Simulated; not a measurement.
# 3-layer 1T-VClI (AA) in a perpendicular field

Aim: how the 3-layer 1T-VClI (AA) screens a field along its normal, and what the field does to its bands. A positive field points along +c.

Method: plane-wave DFT, PBE-D3(BJ), built-in PAW, in the first sound run; inputs show where later runs differ.

## 1. The starting structure

The cell holds 9 atoms: 3 I, 3 V and 3 Cl. Cell: a = 3.783 Å, b = 3.783 Å, c = 62.167 Å, α = 90.0°, β = 90.0°, γ = 120.0°. Regions: layer 1: 1T-VClI, 3 atoms (1 I, 1 V and 1 Cl); layer 2: 1T-VClI, 3 atoms (1 I, 1 V and 1 Cl); layer 3: 1T-VClI, 3 atoms (1 I, 1 V and 1 Cl). Vacuum lies along c.

## 2. Relaxation

The starting cell is a guess, so the in-plane lattice and the atoms are relaxed first, with the slab cut off from its images along the normal.

Input file input.yaml:

```yaml
crystal:
  lattice:
    - [3.7825655, 0.0, 0.0]
    - [-1.89128275, 3.2757978145, 0.0]
    - [0.0, 0.0, 62.1667022897]
  atoms:
    - { symbol: I, position: [0.6666666667, 0.3333333333, 0.3747987128] }
    - { symbol: V, position: [0.0, 0.0, 0.4045915824], spin: 1.0 }
    - { symbol: Cl, position: [0.3333333333, 0.6666666667, 0.4239499034] }
    - { symbol: I, position: [0.6666666667, 0.3333333333, 0.4754244047] }
    - { symbol: V, position: [0.0, 0.0, 0.5052172743], spin: 1.0 }
    - { symbol: Cl, position: [0.3333333333, 0.6666666667, 0.5245755953] }
    - { symbol: I, position: [0.6666666667, 0.3333333333, 0.5760500966] }
    - { symbol: V, position: [0.0, 0.0, 0.6058429662], spin: 1.0 }
    - { symbol: Cl, position: [0.3333333333, 0.6666666667, 0.6252012872] }
  periodic: [true, true, false]
magnetization:
  spin_polarized: true
kpoints:
  mp_grid: { grid: [12, 12, 1] }
hamiltonian:
  xc: pbe
  dispersion: d3bj
scf:
  occupations: { method: fermi_dirac, width: 0.05 }
  convergence: { dr2_threshold: 1.0e-09 }
relax:
  f_tol: 0.004
  max_steps: 90
  cell: {}
output:
  write_potential: true
  write_density: true
  volumetric_format: npy
```

Launch:

```console
$ dft run input.yaml --threads 4 --pin off --max-ram 12288MiB --backend cpu --events-out ev --progress --plain --runs-dir out
```

Numbers of over 12 decimals in the logs are rounded to 6 here.

The log of the run:

```text
Warning: relax.cell: scf.convergence.dr2_threshold = 1e-9 eV is looser than the 1.37687045388e-10 eV advised for a relaxation that steers and ends on the stress (1e-10 eV for each atom of the cell: 9, times the square of relax.cell.stress_2d_tol = 0.05 N/m over 25.6 Å (the atoms' height at the walk's start and 5 Å past either face), 1.956e-2 GPa, over a crystal's default 0.05). What an SCF threshold leaves in a stress goes as its square root, and in the free energy as the threshold itself, and one threshold admits the most on a small cell: [figures from the program's tests cut] Set scf.convergence.dr2_threshold to 1.37687045388e-10 eV or tighter. [rest of the remark cut]
Engine: dft, x86_64-unknown-linux-gnu
Pseudopotentials: kind: paw
Pseudopotential: I, paw, valence charge 17, recommended cutoff 420 eV (normal), I.paw
Pseudopotential: V, paw, valence charge 13, recommended cutoff 420 eV (normal), V.paw
Pseudopotential: Cl, paw, valence charge 7, recommended cutoff 420 eV (normal), Cl.paw
Functional definition: PBE
  parameter kappa = 0.804
  parameter beta = 0.066725
  exchange = pbe_x(kappa = kappa, mu = beta*pi^2/3)
  correlation = pbe_c(beta = beta)
Crystal: 9 atoms, lattice volume = 770.303 Å³
Basis set: ecut = 420 eV, 15075 PW (Γ), exchange–correlation on 54×54×864 points (8 copies of the dense FFT grid, shifted against one another)
Bands: 69, of which v1, the nominal top of the filled ones, is band 56 counted from 1 (55 counted from 0)
Symmetry: 6 space group operations
Space group: P3m1 (ITA 156), of the structure as read, at distance tolerance 9.2e-5 Å
Magnetic group: BNS 156.49 (UNI 1279), of the structure as read, at distance tolerance 9.2e-5 Å
k-points: 19 of 144 (time reversal used)
Non-local potential: I, projectors of the file, l = 0: 2, l = 1: 2, l = 2: 2, l = 3: 2
Non-local potential: V, projectors of the file, l = 0: 3, l = 1: 2, l = 2: 3, l = 3: 1
Non-local potential: Cl, projectors of the file, l = 0: 2, l = 1: 2, l = 2: 2
PAW form: soft (Blöchl's): semilocal exchange-correlation on the pseudo side does not see the compensation charge
PAW one-centre angular grid: I, 590 points (default); XC on 64 Gauss nodes
PAW one-centre angular grid: V, 590 points (default); XC on 64 Gauss nodes
PAW one-centre angular grid: Cl, 110 points (default); XC on 64 Gauss nodes
Initial density: superposition of atomic densities (neutral atoms: chi_scale 0, normalization atom)
Starting moments: Σ|m| = 3 μB on 3 of 9 sites
Initial wavefunctions: pseudopotential atomic-orbital guess
Functional: x = pbe(κ = 0.804, μ = 0.219515), c = pbe(β = 0.066725)
iter 1 solved again at ethr=2.17e-3 eV; its pass at ethr=3.10e-3 eV (dr2=2.41e0 eV) is discarded
SCF iter   1: F=—  HF=-34519.203526 eV  |F-HF|=—  |Δ(HF+E_count)|=         —  Δρ=1.35e-2 (↑1.35e-2 ↓6.73e-3)  dr2=2.43e0  dr2_m=2.91e-1  M=3.853 μB ∫|m|=3.874 μB  β_m=0.30  ethr=2.17e-3  ⟨swp⟩=1.5  Hψ=19560  notcnv=0
Mixer restart at iter 1: flushing history
preconditioner: auto → LDOS  [metal: Δε(μ)=0.002 eV  Ē_g=8.061 eV  σ=0.050 eV  W_gap=0.01  n_scr=92 (ndim 8)  ℏωp=10.1 eV  f_vac=0.691  D(μ)=21.15/eV (n_scr^D=182)]
spin=Collinear: LDOS preconditioning applied to the charge; magnetization (m = ρ↑ − ρ↓) channel mixes plain (no charge-response kernel on spin).
SCF iter   2: F=—  HF=-34520.078390 eV  |F-HF|=—  |Δ(HF+E_count)|=   8.75e-1  Δρ=1.05e-2 (↑1.05e-2 ↓6.42e-3)  dr2=8.65e-1  dr2_m=3.05e-1  M=4.308 μB ∫|m|=4.323 μB  β_m=0.61  ethr=2.17e-3  ⟨swp⟩=3.3  Hψ=3802  notcnv=0
SCF iter   3: F=—  HF=-34521.280808 eV  |F-HF|=—  |Δ(HF+E_count)|=    1.20e0  Δρ=1.02e-2 (↑9.94e-3 ↓1.02e-2)  dr2=5.79e-2  dr2_m=7.09e-1  M=6.455 μB ∫|m|=6.473 μB  β_m=0.80  ethr=7.79e-4  ⟨swp⟩=5.1  Hψ=6089  notcnv=0  defer=4
SCF iter   4: F=—  HF=-34524.308543 eV  |F-HF|=—  |Δ(HF+E_count)|=         —  Δρ=2.01e-2 (↑2.01e-2 ↓1.80e-2)  dr2=7.66e-2  dr2_m=2.55e0  M=9.000 μB ∫|m|=9.119 μB  β_m=1.00  ethr=5.21e-5  ⟨swp⟩=3.0  Hψ=6346  notcnv=0  defer=10  κ⁻¹=7.1e-3(r=2)
SCF iter   5: F=—  HF=-34524.238785 eV  |F-HF|=—  |Δ(HF+E_count)|=   6.98e-2  Δρ=2.22e-2 (↑2.22e-2 ↓1.68e-2)  dr2=7.45e-1  dr2_m=2.63e0  M=9.000 μB ∫|m|=9.247 μB  β_m=0.80  ethr=4.50e-5  ⟨swp⟩=5.7  Hψ=8376  notcnv=0  defer=107
SCF iter   6: F=—  HF=-34523.879810 eV  |F-HF|=—  |Δ(HF+E_count)|=   3.59e-1  Δρ=6.38e-3 (↑5.76e-3 ↓6.38e-3)  dr2=9.68e-1  dr2_m=2.12e-1  M=9.000 μB ∫|m|=9.351 μB  β_m=0.87  ethr=4.50e-5  ⟨swp⟩=6.3  Hψ=8930  notcnv=0  defer=145
SCF iter   7: F=—  HF=-34524.154387 eV  |F-HF|=—  |Δ(HF+E_count)|=   2.75e-1  Δρ=4.59e-3 (↑4.59e-3 ↓4.18e-3)  dr2=2.49e0  dr2_m=2.07e-2  M=9.000 μB ∫|m|=9.383 μB  β_m=0.65  ethr=4.50e-5  ⟨swp⟩=7.7  Hψ=8950  notcnv=0  defer=154
SCF iter   8: F=—  HF=-34523.764501 eV  |F-HF|=—  |Δ(HF+E_count)|=   3.90e-1  Δρ=2.18e-3 (↑1.87e-3 ↓2.18e-3)  dr2=2.71e-1  dr2_m=8.14e-3  M=9.000 μB ∫|m|=9.382 μB  β_m=0.50  ethr=4.50e-5  ⟨swp⟩=6.1  Hψ=7646  notcnv=0  defer=176
SCF iter   9: F=—  HF=-34523.701830 eV  |F-HF|=—  |Δ(HF+E_count)|=   6.27e-2  Δρ=5.01e-4 (↑3.99e-4 ↓5.01e-4)  dr2=1.20e-2  dr2_m=5.88e-4  M=9.000 μB ∫|m|=9.380 μB  β_m=0.50  ethr=4.50e-5  ⟨swp⟩=4.3  Hψ=6606  notcnv=0  defer=176
SCF iter  10: F=—  HF=-34523.698654 eV  |F-HF|=—  |Δ(HF+E_count)|=   3.18e-3  Δρ=1.50e-4 (↑1.42e-4 ↓1.50e-4)  dr2=1.32e-3  dr2_m=1.06e-4  M=9.000 μB ∫|m|=9.381 μB  β_m=0.68  ethr=1.08e-5  ⟨swp⟩=3.0  Hψ=4626  notcnv=0  defer=178
SCF iter  11: F=—  HF=-34523.698813 eV  |F-HF|=—  |Δ(HF+E_count)|=   1.59e-4  Δρ=6.93e-5 (↑6.93e-5 ↓6.70e-5)  dr2=1.31e-3  dr2_m=1.22e-5  M=9.000 μB ∫|m|=9.386 μB  β_m=0.57  ethr=1.19e-6  ⟨swp⟩=2.9  Hψ=4654  notcnv=0  defer=178
SCF iter  12: F=—  HF=-34523.698729 eV  |F-HF|=—  |Δ(HF+E_count)|=   8.41e-5  Δρ=5.58e-5 (↑5.58e-5 ↓4.58e-5)  dr2=8.36e-4  dr2_m=8.99e-6  M=9.000 μB ∫|m|=9.388 μB  β_m=0.50  ethr=1.18e-6  ⟨swp⟩=2.5  Hψ=3547  notcnv=0  defer=177
SCF iter  13: F=—  HF=-34523.698653 eV  |F-HF|=—  |Δ(HF+E_count)|=   7.57e-5  Δρ=3.53e-5 (↑3.46e-5 ↓3.53e-5)  dr2=3.47e-4  dr2_m=4.39e-6  M=9.000 μB ∫|m|=9.388 μB  β_m=0.59  ethr=7.53e-7  ⟨swp⟩=2.7  Hψ=3614  notcnv=0  defer=177
SCF iter  14: F=—  HF=-34523.698601 eV  |F-HF|=—  |Δ(HF+E_count)|=   5.17e-5  Δρ=4.36e-5 (↑4.36e-5 ↓2.93e-5)  dr2=1.44e-4  dr2_m=5.91e-6  M=9.000 μB ∫|m|=9.389 μB  β_m=0.56  ethr=3.13e-7  ⟨swp⟩=2.6  Hψ=3790  notcnv=0  defer=178
SCF iter  15: F=—  HF=-34523.698589 eV  |F-HF|=—  |Δ(HF+E_count)|=   1.22e-5  Δρ=1.94e-5 (↑1.94e-5 ↓1.45e-5)  dr2=6.01e-6  dr2_m=1.68e-6  M=9.000 μB ∫|m|=9.388 μB  β_m=0.55  ethr=1.30e-7  ⟨swp⟩=2.6  Hψ=3581  notcnv=0  defer=178
[...]
SCF iter   7: F=—  HF=-34523.853475 eV  |F-HF|=—  |Δ(HF+E_count)|=   2.95e-6  Δρ=2.94e-7 (↑2.94e-7 ↓2.44e-7)  dr2=4.24e-9  dr2_m=1.83e-10  M=9.000 μB ∫|m|=9.447 μB  β_m=0.59  ethr=1.56e-11  ⟨swp⟩=4.2  Hψ=6263  notcnv=0  defer=13
SCF iter   8: F=—  HF=-34523.853476 eV  |F-HF|=—  |Δ(HF+E_count)|=   3.53e-7  Δρ=1.61e-7 (↑1.61e-7 ↓1.49e-7)  dr2=1.35e-9  dr2_m=6.36e-11  M=9.000 μB ∫|m|=9.447 μB  β_m=0.79  ethr=3.82e-12  ⟨swp⟩=2.8  Hψ=3971  notcnv=0  defer=14
iter 9 met the thresholds in force, and the SCF goes on: an eigenvalue changes by 0.91 meV, over its tolerance of 0.05 meV (output.eigenvalues, Limitations)
SCF iter   9: F=-34523.853476 eV  HF=-34523.853476 eV  |F-HF|=1.99e-9  |Δ(HF+E_count)|=   1.20e-8  Δρ=1.01e-7 (↑1.01e-7 ↓4.81e-8)  dr2=3.90e-10  dr2_m=8.36e-12  M=9.000 μB ∫|m|=9.447 μB  β_m=0.69  ethr=1.00e-12  ⟨swp⟩=18.4  Hψ=17935  notcnv=0
iter 10 met the thresholds in force, and the SCF goes on: an eigenvalue changes by 0.46 meV, over its tolerance of 0.05 meV (output.eigenvalues, Limitations)
SCF iter  10: F=-34523.853476 eV  HF=-34523.853476 eV  |F-HF|=2.42e-8  |Δ(HF+E_count)|=   2.30e-8  Δρ=2.53e-8 (↑2.53e-8 ↓1.82e-8)  dr2=3.16e-11  dr2_m=4.72e-13  M=9.000 μB ∫|m|=9.447 μB  β_m=1.00  ethr=1.00e-12  ⟨swp⟩=8.2  Hψ=13775  notcnv=0
Mixer restart at iter 10: flushing history
iter 11 met the thresholds in force, and the SCF goes on: an eigenvalue changes by 0.15 meV, over its tolerance of 0.06 meV (output.eigenvalues, Limitations)
SCF iter  11: F=-34523.853476 eV  HF=-34523.853476 eV  |F-HF|=9.39e-10  |Δ(HF+E_count)|=   2.39e-8  Δρ=5.34e-8 (↑5.34e-8 ↓3.35e-8)  dr2=4.78e-10  dr2_m=1.72e-12  M=9.000 μB ∫|m|=9.447 μB  β_m=1.00  ethr=1.00e-12  ⟨swp⟩=8.1  Hψ=14168  notcnv=0  κ⁻¹=1.0e0(r=1)
SCF iter  12: F=-34523.853476 eV  HF=-34523.853476 eV  |F-HF|=8.73e-10  |Δ(HF+E_count)|=  8.59e-10  Δρ=4.09e-8 (↑4.09e-8 ↓7.75e-9)  dr2=2.87e-10  dr2_m=2.65e-12  M=9.000 μB ∫|m|=9.447 μB  ethr=1.00e-12  ⟨swp⟩=6.9  Hψ=13086  notcnv=0
SCF 7 converged in 12 iterations: F = -34523.853476 eV  dr2 = 2.87e-10
relax step   7: F+E_penalty+E_count = -34523.85347565 eV  Δ(F+E_penalty+E_count) = -1.044e-3 eV  max|allowed force component| = 3.468e-3 eV/Å  Δτ_max = 0.0000 Å  P = +0.021 N/m  Ω = 793.024 Å³  fix = [c, alpha, beta]  reactions: c +0.000 N/m  stress off target by 2.06e-2 N/m on what of the cell is left free  SCF on the basis re-selected at this cell (its energy is not comparable with the rows above)  (12 SCF iters)
basis re-selected at this cell: Δ(F+E_penalty+E_count) = -1.044e-3 eV, ΔP = +0.002 N/m vs the last step (what re-selecting the basis moved, of the pressure what is left beyond the Pulay correction that the steps carried, after the strain that the cell walked since its last selection, with what the two solves' SCF thresholds leave and, on support functions, any second-order correction that the steps lacked; it is no m [...]
WARN: The output density's exchange-correlation potential varies sharply where the density is thin. Do not read a vacuum level from v_tot or v_xc, or from such a field of the output density. On a cell that repeats whose density bears no net charge and no dipole along the vacuum's axis use v_es (v_loc + v_h of the components); under efield.dipole_correction with no amplitude use v_es + v_field, which holds any externa [...]
an SCF from ferrimagnetic starting moments (0.00, -2.70, 0.00, 0.00, 2.69, 0.00, 0.00, 2.69, 0.00 Bohr magnetons, atom by atom) was not made, so that it is not known whether that order lies lower: the deck asks for what bars it, or types moments that do (magnetization.spin_polarized, in the input reference, names some of the keys), or the run goes by scf.lower_state_search: light, the default, which as a rule tries one only behind a close that has lost an order of both signs, or on which an open d or half-filled 4f shell of a PAW file has lost a moment that was set nearer to Hund's than to what is left; [rest of the remark cut]
SCF converged after 12 iterations
an eigenvalue changed by more than its tolerance at an iteration that met the thresholds in force, so the SCF went on 3 times, its first undamped step at iteration 10: the last check found none over its tolerance
Magnetization: 8.9999 μB (59.9999 up, 51.0001 down)
Absolute magnetization: 9.4492 μB (∫|ρ↑−ρ↓|, with the PAW one-centre terms)
Spin contamination: 0.0598 ħ² per cell (⟨S²⟩ above its minimum at these occupations)
Per-site moments (μB) at R_I (Å): [(-0.029895, 1.149800), (2.476870, 1.043759), (0.005476, 1.043759), (-0.030213, 1.146539), (2.472323, 1.044290), (0.00554456, 1.044290), (-0.031025, 1.146711), (2.474306, 1.047233), (0.00500289, 1.047233)]
Free energy (F): -34523.853476 eV
Harris-Foulkes:  -34523.853476 eV  (|F-HF|=8.73e-10)
Internal energy: -34523.849116 eV  (E = F + TS)
E sigma→0 (E₀):  -34523.851296 eV
Entropy (-TS):   -0.004360 eV (-0.484 meV/atom)
Fermi energy:    -3.878665 eV
--- Per-component energies (eV) ---
  E_band       = -3258.960616
  E_kinetic    = 2055.839839
  E_local      = -854361.707088  (includes V_loc(G=0)·N_el)
  E_nonlocal   = -301.224699
  E_hartree    = 426222.605465
  E_xc         = -1091.854206
  E_vxc        = -1241.140540  (∫ρ·V_xc dr)
  E_paw        = -19780.319387  (= ΣΔE_a)
  E_vpaw       = -1855.940812  (= ΣTr[D̂ρ^β])
  E_aug_tail   = 0.001053  (compensation charges beyond the density's cutoff)
  E_ewald      = 412735.471000
  E_disp       = -2.661095  (pairwise vdW)
  E_smearing   = -0.004360  (= −TS)
  E_closure    = -0.000000  (closes the sum)
  Σ components = -34523.853476   (vs F -34523.853476, Δ=0.00e0)
--- Forces (eV/Å), atoms counted from 1 ---
  atom   1  I      0.00000000     0.00000000     0.00055410
  atom   2  V     -0.00000000    -0.00000000     0.00186238
  atom   3  Cl     0.00000000     0.00000000    -0.00346828
  atom   4  I      0.00000000     0.00000000     0.00233120
  atom   5  V      0.00000000     0.00000000     0.00097657
  atom   6  Cl     0.00000000     0.00000000    -0.00131835
  atom   7  I      0.00000000     0.00000000    -0.00124707
  atom   8  V      0.00000000    -0.00000000     0.00019489
  atom   9  Cl     0.00000000    -0.00000000     0.00011584
  max |Σ_I F_I| component: 1.28e-6 eV/Å
--- 2D stress c σ (N/m, compression-positive) ---
        0.020567      -0.000000      -0.000000
       -0.000000       0.020567      -0.000000
       -0.000000      -0.000000       0.000000
  P = ½ c Tr σ = 0.0206 N/m
--- Band table (eV; the first three rows and the last of 38) ---
  k-point 0 ↑: bands = [... 52 lower, -5.5423, -5.2073, -5.1419, -5.1419, -4.8011, -4.7172, -4.7172, -4.3921, ... 9 higher]
  k-point 1 ↑: bands = [... 52 lower, -5.4458, -5.1272, -5.1072, -5.0456, -4.7158, -4.6859, -4.6217, -4.3062, ... 9 higher]
  k-point 2 ↑: bands = [... 52 lower, -5.2653, -5.1445, -4.9948, -4.8647, -4.7221, -4.5802, -4.4423, -4.1707, ... 9 higher]
  k-point 18 ↓: bands = [... 52 lower, -2.5955, -2.5388, -2.2511, -2.2088, -2.2023, -2.0394, -1.8354, -1.7792, ... 9 higher]
  the weakly bound empty levels are not read free of the cell's end (no_gap_told)
--- Relaxed structure (6 steps of the walk, 6 accepted, 1 SCFs on fresh bases) ---
  F+E_penalty+E_count = -34523.85347565 eV   max|allowed force component| = 3.468e-3 eV/Å   (the final SCF, on the basis selected at the relaxed cell)
  cell:  # Å, volume = 793.0237 Å³
    - [3.837946, 0, 0]
    - [-1.918973, 3.323759, 0]
    - [0, 0, 62.1667022897]
  atoms:
    - { symbol: I, position: [0.666667, 0.333333, 0.379286] }
    - { symbol: V, position: [3.458932634970432e-18, 0, 0.406487] }
    - { symbol: Cl, position: [0.333333, 0.666667, 0.426140] }
    - { symbol: I, position: [0.666667, 0.333333, 0.477137] }
    - { symbol: V, position: [-1.986056769232923e-18, 0, 0.504129] }
    - { symbol: Cl, position: [0.333333, 0.666667, 0.523824] }
    - { symbol: I, position: [0.666667, 0.333333, 0.574904] }
    - { symbol: V, position: [-7.181897027855146e-18, 0, 0.601907] }
    - { symbol: Cl, position: [0.333333, 0.666667, 0.621838] }
```

Wall time 7.7 min (4 threads of Intel Xeon Platinum 8488C (Sapphire Rapids), shared host); peak memory 2.6 GiB; 30 min of CPU time.

Step by step:

| step | energy less that of the first step (eV) | largest force component (eV/Å) | volume (Å³) |
| --- | --- | --- | --- |
| 1 | 0.0000 | 0.6977 | 770.30 |
| 2 | -0.1013 | 0.3715 | 789.62 |
| 3 | -0.1515 | 0.0722 | 793.75 |
| 4 | -0.1536 | 0.0283 | 792.68 |
| 5 | -0.1538 | 0.0167 | 792.94 |
| 6 | -0.1538 | 0.0034 | 793.02 |
| 7* | -0.1549 | 0.0035 | 793.02 |

Relaxation steps marked * repeat the geometry before them on a plane-wave basis chosen anew for their cell, so energy and pressure can jump there.

Forces are held to the 6 operations that the run works with; a distortion that breaks them can't arise in this run.

| cell as run | before | after | change |
| --- | --- | --- | --- |
| a (Å) | 3.783 | 3.838 | +1.5 % |
| b (Å) | 3.783 | 3.838 | +1.5 % |

The atoms that moved most (Å, along periodic axes as changes of fractional coordinates times the final cell, across vacuum about the mean position):

| atom | dx | dy | dz | length |
| --- | --- | --- | --- | --- |
| I1 | 0.000 | 0.000 | 0.279 | 0.279 |
| V8 | 0.000 | 0.000 | -0.245 | 0.245 |
| Cl9 | 0.000 | 0.000 | -0.209 | 0.209 |
| Cl3 | 0.000 | 0.000 | 0.136 | 0.136 |
| V2 | 0.000 | 0.000 | 0.118 | 0.118 |
| I4 | 0.000 | 0.000 | 0.106 | 0.106 |
| I7 | 0.000 | 0.000 | -0.071 | 0.071 |
| V5 | 0.000 | 0.000 | -0.068 | 0.068 |

Numbers from this step:

- energy at zero smearing: -34523.8513 eV
- total moment: 9.000 μB

Site moment by atom:

| atom | site moment (μB) |
| --- | --- |
| I1 | -0.03 |
| V2 | 2.48 |
| Cl3 | 0.01 |
| I4 | -0.03 |
| V5 | 2.47 |
| Cl6 | 0.01 |
| I7 | -0.03 |
| V8 | 2.47 |
| Cl9 | 0.01 |

The lattice constant a goes from 3.783 to 3.838 Å.

(Continued in part 2 of 4.)

[Logs are printed without paths, hosts, clocks, repeated set-up lines and the standing remarks that a program may print on its own settings, such as how far it seeks lower states.]

[Hosts, paths, dates, database ids (printed as entryN), source tags and the programs' standing remarks are cut or masked in the printed files.]

[Maps of the electrostatic potential energy from the program leave out the sawtooth potential of an applied field or a dipole correction, so their vacuum need not be flat; planar profiles and work functions include it.]
